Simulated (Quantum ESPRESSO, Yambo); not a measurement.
# A GW chain in Yambo: HfS2 (1T monolayer), part 2 of 2

Aim: the G0W0 gap of HfS2 (1T monolayer) on PBE, step by step.

Quantum ESPRESSO 7.5 and Yambo 5.3.0; PBE and many-body steps on it, plane waves. Known limits of the many-body steps: not at the basis limit; no spin-orbit coupling.

So far. Step 3 (Bands along the symmetry lines): The gap is 1.346 eV, −0.019 eV from the run before at this level. Step 4 (Empty states on the mesh, 6×6×1 mesh, 98 bands): On this mesh the gap is 1.346 eV.

## (5) Conversion and set-up

This step: Yambo 5.3.0; conversion and set-up on PBE, plane waves, norm-conserving pseudopotentials.

The states are converted to the many-body program's format and the q mesh is built.

Launch:

```sh
$ (cd o/x.save; p2y > p2y.log; mv SAVE ../..); yambo > setup.log
```

Output:

```text
 Yambo, version 5.3.0

 [02] CORE Variables Setup
 =========================

  [02.01] Unit cells
  ==================

  Cell kind             :  HCP
  Atoms in the cell     :  Hf  S
  number of Hf atoms    :  1
  number of S  atoms    :  2

  List of atomic masses
  Mass of Hf    :  178.4900
  Mass of S     :  32.06000

  List of atomic coordinates    : [cc]
  Hf1       :   0.00000   0.00000  15.11781  order 1
  S1       : -0.28224E-09   3.9864       17.845      order 2
  S2       :   3.45235   1.99321  12.39105  order 3

  Alat factors          :   6.90469   5.97964  30.23562 [a.u.]
  Direct lattice volume :   1248.35    [a.u.]
  Direct lattice vectors:  A[ 1 ]  A[ 2 ]  A[ 3 ]
   A[ 1 ]:  1.000000 -0.000000  0.000000  [iru]
   6.904692 -0.000000  0.000000  [cc]
   A[ 2 ]: -0.500000  1.000000  0.000000  [iru]
  -3.452346  5.979638  0.000000  [cc]
   A[ 3 ]:  0.000000  0.000000  1.000000  [iru]
    0.00000   0.00000  30.23562  [cc]

  Recip. lattice volume :  0.198702 [a.u.]
  Recip. lattice vectors:  B[ 1 ]  B[ 2 ]  B[ 3 ]
   B[ 1 ]:  1.000000  0.500000  0.000000  [iku]
   0.909988  0.525382 -0.000000  [cc]
   B[ 2 ]:  0.000000  1.000000  0.000000  [iku]
   0.000000  1.050763 -0.000000  [cc]
   B[ 3 ]:  0.000000  0.000000  1.000000  [iku]
  -0.000000 -0.000000  0.207807  [cc]

  [02.02] Symmetries
  ==================

  Inversion symmetry    : yes
  Spatial inversion     : yes
  Inversion index       :   7
  K-space Time-reversal : no
  Magnetic symmetries   : no
  Group table correct   : yes
  Symmetries units      :  [cc]

   [S  1]:   1.0000       0.0000       0.0000     -0.73529E-18   1.0000       0.0000       0.0000       0.0000       1.0000
   [S  2]:   1.0000       0.0000       0.0000     -0.31602E-10  -1.0000       0.0000       0.0000       0.0000      -1.0000
   [S  3]: -0.500000  0.866025  0.000000 -0.866025 -0.500000  0.000000  0.000000  0.000000  1.000000
[...]
[S 11]:  0.500000  0.866025  0.000000  0.866025 -0.500000  0.000000  0.000000  0.000000  1.000000
   [S 12]:  0.500000 -0.866025  0.000000 -0.866025 -0.500000  0.000000  0.000000  0.000000  1.000000

  [02.03] Reciprocal space
  ========================

  nG shells         :  2923
  nG charge         :   59669
  nG WFs            :   9453
  nC WFs            :   7500
  G-vecs. in first 80 shells:  [ Number ]
     1    3    5    7    9   11   17   29   41
    53   55   67   69   81   93   95  107  113
   125  137  139  151  163  175  177  189  195
[...]
787   799   801   825   837   849   861   885
  ...
  Shell energy in first 80 shells:  [ mHa ]
[...]
4232.02      4268.78      4367.40      4404.16      4641.67      4765.40      4784.08      4820.83      4858.19
    4922.37      4968.47      4990.06      5054.83      5162.79      5246.25      5305.20      5313.94      5317.45
[...]
K/Q-points units:
  rlu = crystal or reduced units; cc = cartesian coordinates; iku = interal k-units

  K [1]          [rlu]:  0.000000  0.000000  0.000000
         WF components:   7467
  K [2]          [rlu]:  0.000000  0.166667  0.000000
         WF components:   7451
  K [3]          [rlu]:  0.000000  0.333333  0.000000
         WF components:   7434
  K [4]          [rlu]:  0.000000 -0.500000  0.000000
         WF components:   7462
  K [5]          [rlu]:  0.166667  0.166667  0.000000
         WF components:   7440
  K [6]          [rlu]:  0.166667  0.333333  0.000000
         WF components:   7462
  K [7]          [rlu]:  0.333333  0.333333  0.000000
         WF components:   7500

  [02.05] Energies & Occupations
  ==============================

  [X] === General ===
  [X] Electronic Temperature                        :  0.000000  0.000000 [eV K]
  [X] Bosonic    Temperature                        :  0.000000  0.000000 [eV K]
  [X] Finite Temperature mode                       : no
  [X] El. density                                   :  0.12974E+24 [cm-3]
  [X] Fermi Level                                   : -1.511710 [eV]

  [X] === Gaps and Widths ===
  [X] Conduction Band Min                           :  1.346207 [eV]
  [X] Valence Band Max                              :  0.000000 [eV]
  [X] Filled Bands                                  :  12
  [X] Empty Bands                                   :   13   98
  [X] Direct Gap                                    :  2.102970 [eV]
  [X] Direct Gap localized at k                     :  1
  [X] Indirect Gap                                  :  1.346207 [eV]
  [X] Indirect Gap between kpts                     :   1   4
  [X] Last valence band width                       :  1.718068 [eV]
  [X] 1st conduction band width                     :  1.458940 [eV]

  E @ K [1]:  [eV]
  -61.99857 -30.62566 -30.52247 -30.52247 -12.74824 -11.36253  -3.96367  -2.58796
[...]
occ @ K [1]
[...]
E @ K [2]:  [eV]
[...]
occ @ K [2]
[...]
E @ K [3]:  [eV]
[...]
occ @ K [3]
[...]
E @ K [4]:  [eV]
[...]
occ @ K [4]
[...]
E @ K [5]:  [eV]
[...]
occ @ K [5]
[...]
E @ K [6]:  [eV]
[...]
occ @ K [6]
[...]
E @ K [7]:  [eV]
[...]
occ @ K [7]
[...]
2.000000  2.000000  2.000000  2.000000  0.000000  0.000000  0.000000  0.000000
   0.000000  0.000000  0.000000  0.000000  0.000000  0.000000  0.000000  0.000000

 [03] Transferred momenta grid and indexing
 ==========================================

 IBZ Q-points                                      :   7
 BZ  Q-points                                      :   36

 K/Q-points units:
 rlu = crystal or reduced units; cc = cartesian coordinates; iku = interal k-units

 Q [1]          [rlu]:  0.000000  0.000000  0.000000
 Q [2]          [rlu]: -0.14151E-18  0.16667       0.0000
 Q [3]          [rlu]: -0.28301E-18  0.33333       0.0000
 Q [4]          [rlu]:  0.42452E-18 -0.50000       0.0000
 Q [5]          [rlu]:  0.166667  0.166667  0.000000
 Q [6]          [rlu]:  0.166667  0.333333  0.000000
 Q [7]          [rlu]:  0.333333  0.333333  0.000000

  [03.01] X indexes
  =================

   [03.01.01] Sigma indexes
   ========================

 [06] Game Over & Game summary
```

## (6) Screening and self-energy, 6×6×1 mesh, 98 bands, screening to 108.8 eV

Now the one-shot GW correction: screening in the RPA, then the self-energy of the levels asked for.

This step: G0W0 on PBE, plane waves, norm-conserving pseudopotentials.

gw1.in reads:

```
HF_and_locXC
gw0
dyson
ppa
em1d
rim_cut
rim_w
RandQpts= 3000000
RandGvec= 100 RL
CUTGeo= "slab z"
RandGvecW= 9 RL
EXXRLvcs= 50 Ry
VXCRLvcs= 200 Ry
Chimod= "HARTREE"
% BndsRnXp
 1 | 98 |
%
NGsBlkXp= 8 Ry
% LongDrXp
 1 | 1 | 0 |
%
% GbndRnge
 1 | 98 |
%
DysSolver= "n"
ExtendOut
PPAPntXp= 27.21138 eV
% QPkrange
 1 | 1 | 11 | 14 |
 4 | 4 | 11 | 14 |
%
```

Launch:

```sh
$ OMP_NUM_THREADS=2 mpirun -n 4 yambo -F gw1.in -J gw1 -C gw1 > gw1.log
```

Output:

```text
 Yambo, version 5.3.0

 [02] CORE Variables Setup
 =========================

  [... cell, symmetries and grids as in the set-up ...]

  [02.05] Energies & Occupations
  ==============================

  [X] === General ===
  [X] Electronic Temperature                        :  0.000000  0.000000 [eV K]
  [X] Bosonic    Temperature                        :  0.000000  0.000000 [eV K]
  [X] Finite Temperature mode                       : no
  [X] El. density                                   :  0.12974E+24 [cm-3]
  [X] Fermi Level                                   : -1.511710 [eV]

  [X] === Gaps and Widths ===
  [X] Conduction Band Min                           :  1.346207 [eV]
  [X] Valence Band Max                              :  0.000000 [eV]
  [X] Filled Bands                                  :  12
  [X] Empty Bands                                   :   13   98
  [X] Direct Gap                                    :  2.102970 [eV]
  [X] Direct Gap localized at k                     :  1
  [X] Indirect Gap                                  :  1.346207 [eV]
  [X] Indirect Gap between kpts                     :   1   4
  [X] Last valence band width                       :  1.718068 [eV]
  [X] 1st conduction band width                     :  1.458940 [eV]

 [03] Transferred momenta grid and indexing
 ==========================================

 IBZ Q-points                                      :   7
 BZ  Q-points                                      :   36

 K/Q-points units:
 rlu = crystal or reduced units; cc = cartesian coordinates; iku = interal k-units

 Q [1]          [rlu]:  0.000000  0.000000  0.000000
 Q [2]          [rlu]: -0.14151E-18  0.16667       0.0000
 Q [3]          [rlu]: -0.28301E-18  0.33333       0.0000
 Q [4]          [rlu]:  0.42452E-18 -0.50000       0.0000
 Q [5]          [rlu]:  0.166667  0.166667  0.000000
 Q [6]          [rlu]:  0.166667  0.333333  0.000000
 Q [7]          [rlu]:  0.333333  0.333333  0.000000

 [04] Coloumb potential Random Integration (RIM)
 ===============================================

 Performing RIM of v_slab

  [04.01] RIM initialization
  ==========================

  * Diagonal components only detected *

  8 x (sBL volume)        :  0.044156 [a.u.]
  sBZ random points       :  3000000
  Points outside the sBZ  :  24000829
  RL volume               :  0.198702 [a.u.]
  Integrated volume       :  0.198695 [a.u.]

  [04.02] RIM integrals
  =====================

  Gamma point sphere radius             :  0.041121 [a.u.]
  Points outside the sphere             :  2398884
  [Int_sBZ(q=0) 1/q^2]*(Vol_sBZ)^(-1/3) =:  7.558993
                                 should be <:  7.795600

  Summary of Coulomb integrals for non-metallic bands |Q|[au] RIM/Bare

  Q [1] 0.100000E-4 0.969649 * Q [2] 0.175127 1.032482
  Q [5] 0.303329 1.033839 * Q [3] 0.350254 1.028961
  Q [6] 0.463343 1.019135 * Q [4] 0.525382 1.015247
  Q [7] 0.606659 1.011640
  Non-periodic chartesian directions : none
  Optical renormalization            :  30.23562 [au]
  Polarizability dimension           : length

 [05] Coloumb potential CutOffslab
 =================================

 Cut directionsZ
 Slab Cutoff:Z
 Symmetry test passed : yes

 [06] Dipoles
 ============

  [06.01] Setup: observables and procedures
  =========================================

  [WARNING] [x,Vnl] slows the Dipoles computation. To neglect it rename the ns.kb_pp file

 [07] Dynamic Dielectric Matrix (PPA)
 ====================================

 [WR./gw1//ndb.pp]---------------------------------------------------------------
  Brillouin Zone Q/K grids (IBZ/BZ)                :    7   36    7   36
  RL vectors                                       :   9475 [WF]
  Coulomb cutoff potential                         : slab z
  Electronic Temperature                           :  0.000000 [K]
  Bosonic    Temperature                           :  0.000000 [K]
  PPA    diel. fun.  energies                      : Perdew, Burke & Ernzerhof(X)+Perdew, Burke & Ernzerhof(C)
  wavefunctions                                    : Perdew, Burke & Ernzerhof(X)+Perdew, Burke & Ernzerhof(C)
  Global Gauge                                     : length
  X matrix size                                    :   501
  X band range                                     :    1   98
  X e/h energy range                               : -1.000000 -1.000000 [eV]
  X Time ordering                                  : R
  X Hxc Kernel                                     : HARTREE
  X Drude frequency                                :  0.000000  0.000000
  X poles                                          :  100.0000 [o/o]
  RL vectors in the sum                            :   9475
  [r,Vnl] included                                 : yes
  Field direction                                  :  0.707107E-5  0.707107E-5   0.00000
  BZ energy Double Grid                            : no
  BZ energy DbGd points                            : 0
  BZ Q point size factor                           : -1.000000
  X Optical Averaged directions                    : none

 [08] Local Exchange-Correlation + Non-Local Fock
 ================================================

 [VXC] Plane waves :   59669
 [EXS] Plane waves :   7491

 QP @ state[ 1 ] K range:  1  1
 QP @ state[ 1 ] b range:  11  14
 QP @ state[ 2 ] K range:   4   4
 QP @ state[ 2 ] b range:  11  14

 [xc] Functional : Perdew, Burke & Ernzerhof(X)+Perdew, Burke & Ernzerhof(C)
 [xc] LIBXC used to calculate xc functional
  PP Number of Atomic Species                      :  2
  NLCC RL compoments                               :   59669
  PP Number of Atomic Species                      :  2
  NLCC RL compoments                               :   59669

 [xc] E_xc :  -10.51335 [Ha]
      E_xc :  -21.02670 [Ry]

  Local XC kind (lXC) : Perdew, Burke & Ernzerhof(X)+Perdew, Burke & Ernzerhof(C)
  Non-Local XC kind (nlXC) : Hartree-Fock

  Corrections @ K [1] :  [eV]
 <11|nlXC|11> = -16.01754 -0.67006E-17 <11|lXC|11> = -13.58852  0.000000
 <12|nlXC|12> = -16.01755  0.34452E-17 <12|lXC|12> = -13.58853  0.18882E-15
 <13|nlXC|13> = -7.916891 -0.18736E-17 <13|lXC|13> = -13.30464  0.000000
 <14|nlXC|14> = -7.916885 -0.12985E-17 <14|lXC|14> = -13.30464  0.37763E-15

  Corrections @ K [4] :  [eV]
 <11|nlXC|11> = -15.80817  0.49365E-17 <11|lXC|11> = -12.60520  0.000000
 <12|nlXC|12> = -16.18649  0.64302E-17 <12|lXC|12> = -13.17701 -0.56645E-15
 <13|nlXC|13> = -7.892176  0.29716E-17 <13|lXC|13> = -12.36420 -0.18882E-15
 <14|nlXC|14> = -7.924338 -0.31860E-18 <14|lXC|14> = -14.58429  0.000000

 [09] Dyson equation: Newton solver
 ==================================

  [09.01] RIM-W interpolation
  ===========================

  [WARNING] RIM-W works only for 2D semiconductors with slab cutoff
  Found compatible q grid: 2D
  q_min[ 1 ]:  0.16667      0.38424E-11   0.0000     [rlu]
   0.166667  0.083333  0.000000 [iku]
  q_min[ 2 ]:  0.60819E-11  0.16667       0.0000     [rlu]
   0.60819E-11  0.16667       0.0000     [iku]
  G-vectors :   9
  G-vectors loaded:   63
  Number of interpolated frequencies:  2

  Evaluating coefficients q = 0
  Evaluating coefficients q = 0

  [09.02] RIM-W integrals
  =======================

  8 x (sBL volume)        :  0.044156 [a.u.]
  sBZ random points       :  3000000
  Points outside the sBZ  :  24000829
  RL volume               :  0.198702 [a.u.]
  Integrated volume       :  0.198695 [a.u.]

  [09.03] RIM integrals
  =====================

  Comparison between head Wc = W - v averages: < Wc > [au] RIM-W/RIM

   < -Wc [Q = 1] > 0.315534E-1 0.364994E-4 * < -Wc [Q = 2] > 0.004662 0.004476
   < -Wc [Q = 3] > 0.839646E-3 0.822868E-3 * < -Wc [Q = 4] > 0.288122E-3 0.285170E-3
   < -Wc [Q = 5] > 0.001222 0.001192 * < -Wc [Q = 6] > 0.404535E-3 0.399847E-3
   < -Wc [Q = 7] > 0.195223E-3 0.193889E-3

  Comparison between head Wc = W - v averages: < Wc > [au] RIM-W/RIM

   < -Wc [G = 1,G`=0] > 0.315534E-1 0.364994E-4 * < -Wc [G = 2,G`=0] >-0.002124 0.000000
   < -Wc [G = 3,G`=0] >-0.002123 0.000000 * < -Wc [G = 4,G`=0] > 0.511492E-4  0.00000
   < -Wc [G = 5,G`=0] > 0.511290E-4  0.00000 * < -Wc [G = 6,G`=0] > 0.113459E-3  0.00000
   < -Wc [G = 7,G`=0] > 0.113495E-3  0.00000 * < -Wc [G = 8,G`=0] >-0.329737E-4  0.00000
   < -Wc [G = 9,G`=0] >-0.329800E-4  0.00000

 [10] G0W0 (W PPA)
 =================

 [  GW  ] Bands range     :    1   98
 [GW/PPA] G damping       :  0.100000 [eV]

 QP @ state[ 1 ] K range:  1  1
 QP @ state[ 1 ] b range:  11  14
 QP @ state[ 2 ] K range:   4   4
 QP @ state[ 2 ] b range:  11  14

  Sc/G bands                                       :    1   98
  Sc/G damping                                     :  0.100000 ev
  Sc bands terminator                              : no
  Sx RL components                                 :   7491

  QP @ state[ 1 ] K range                          :  1  1
  QP @ state[ 1 ] b range                          :  11  14
  QP @ state[ 2 ] K range                          :   4   4
  QP @ state[ 2 ] b range                          :  11  14
  GF energies kind                                 : Perdew, Burke & Ernzerhof(X)+Perdew, Burke & Ernzerhof(C)
  GF WF`s kind                                     : Perdew, Burke & Ernzerhof(X)+Perdew, Burke & Ernzerhof(C)
  Xs energies kind                                 : Perdew, Burke & Ernzerhof(X)+Perdew, Burke & Ernzerhof(C)
  Xs WF`s kind                                     : Perdew, Burke & Ernzerhof(X)+Perdew, Burke & Ernzerhof(C)

 [14] Game Over & Game summary
```

This step gave:

| Quantity | Value |
| --- | --- |
| G0W0 gap on the points computed | 2.996 eV |
| starting gap on the mesh | 1.346 eV |
| k of the valence top | 0, 0, 0 |
| k of the conduction bottom | 0, -0.5, 0 |
| least direct G0W0 gap on the computed points | 4.009 eV |
| Z at the valence top | 0.7593 |
| Z at the conduction bottom | 0.7746 |

The gap on the mesh goes from 1.35 eV to 3.00 eV, a correction of +1.65 eV.

Limits: finite bands, cutoff and mesh; no spin-orbit coupling. v1 is the top filled band, c1 the lowest empty one. The levels before and after the correction (eV, zero at the valence-band top of each column):

```
           conduction bottom  valence top
Kohn-Sham               1.35         0.00
     G0W0               3.00         0.00
```

```
                   level  energy (eV)
Kohn-Sham        Γ v2-v1        0.000
Kohn-Sham        Γ c1-c2        2.103
Kohn-Sham  (0 -0.5 0) v2       -1.228
Kohn-Sham  (0 -0.5 0) v1       -1.046
Kohn-Sham  (0 -0.5 0) c1        1.346
Kohn-Sham  (0 -0.5 0) c2        4.109
     G0W0        Γ v2-v1        0.000
     G0W0        Γ c1-c2        4.009
     G0W0  (0 -0.5 0) v2       -1.419
     G0W0  (0 -0.5 0) v1       -1.165
     G0W0  (0 -0.5 0) c1        2.996
     G0W0  (0 -0.5 0) c2        6.287
```

## (7) Where the time went

Times are wall times on the hardware named with each run, good to a factor of about two.

```
                          step     time  memory (GiB)
                  ground state     13 s          0.71
bands along the symmetry lines    7.2 s          0.63
      empty states on the mesh     12 s          0.72
```

## (8) Outcome

```json
{
  "PBE gap": "1.35 eV, indirect",
  "G0W0 gap on the mesh": "3.00 eV",
  "GW settings": "6×6×1 mesh, 98 bands, screening to 108.8 eV, Godby-Needs plasmon pole",
  "known limits": "not at the basis limit; no spin-orbit coupling"
}
```

G0W0 moves the gap on the mesh from 1.35 eV to 3.00 eV (+1.65 eV), with Z of 0.76 and 0.77 at the edges. Only 2 of the mesh's irreducible points were corrected, so a valley elsewhere could overtake. The dearest step here is «screening and self-energy». Bands and cutoff are finite, so the gap is not at the basis limit. The miss can reach some tenths of an eV and take either sign; the mesh is an error of its own. In the G0W0 run levels were corrected at 2 k points alone, so a gap called «on the mesh» is the least over those, and an edge elsewhere would be missed. The many-body steps are scalar-relativistic: spin-orbit coupling is not in them.

[Paths, hosts, dates, memory and timing lines, banners, echoed tables and standing remarks are left out of the program output.]

[Logs are printed without paths, hosts, clocks, repeated set-up lines and the standing remarks that a program may print on its own settings, such as how far it seeks lower states.]

[Runs of the session that timed out or met a known fault of the program may be left out.]

[Hosts, paths, dates, database ids (printed as entryN), source tags and the programs' standing remarks are cut or masked in the printed files.]
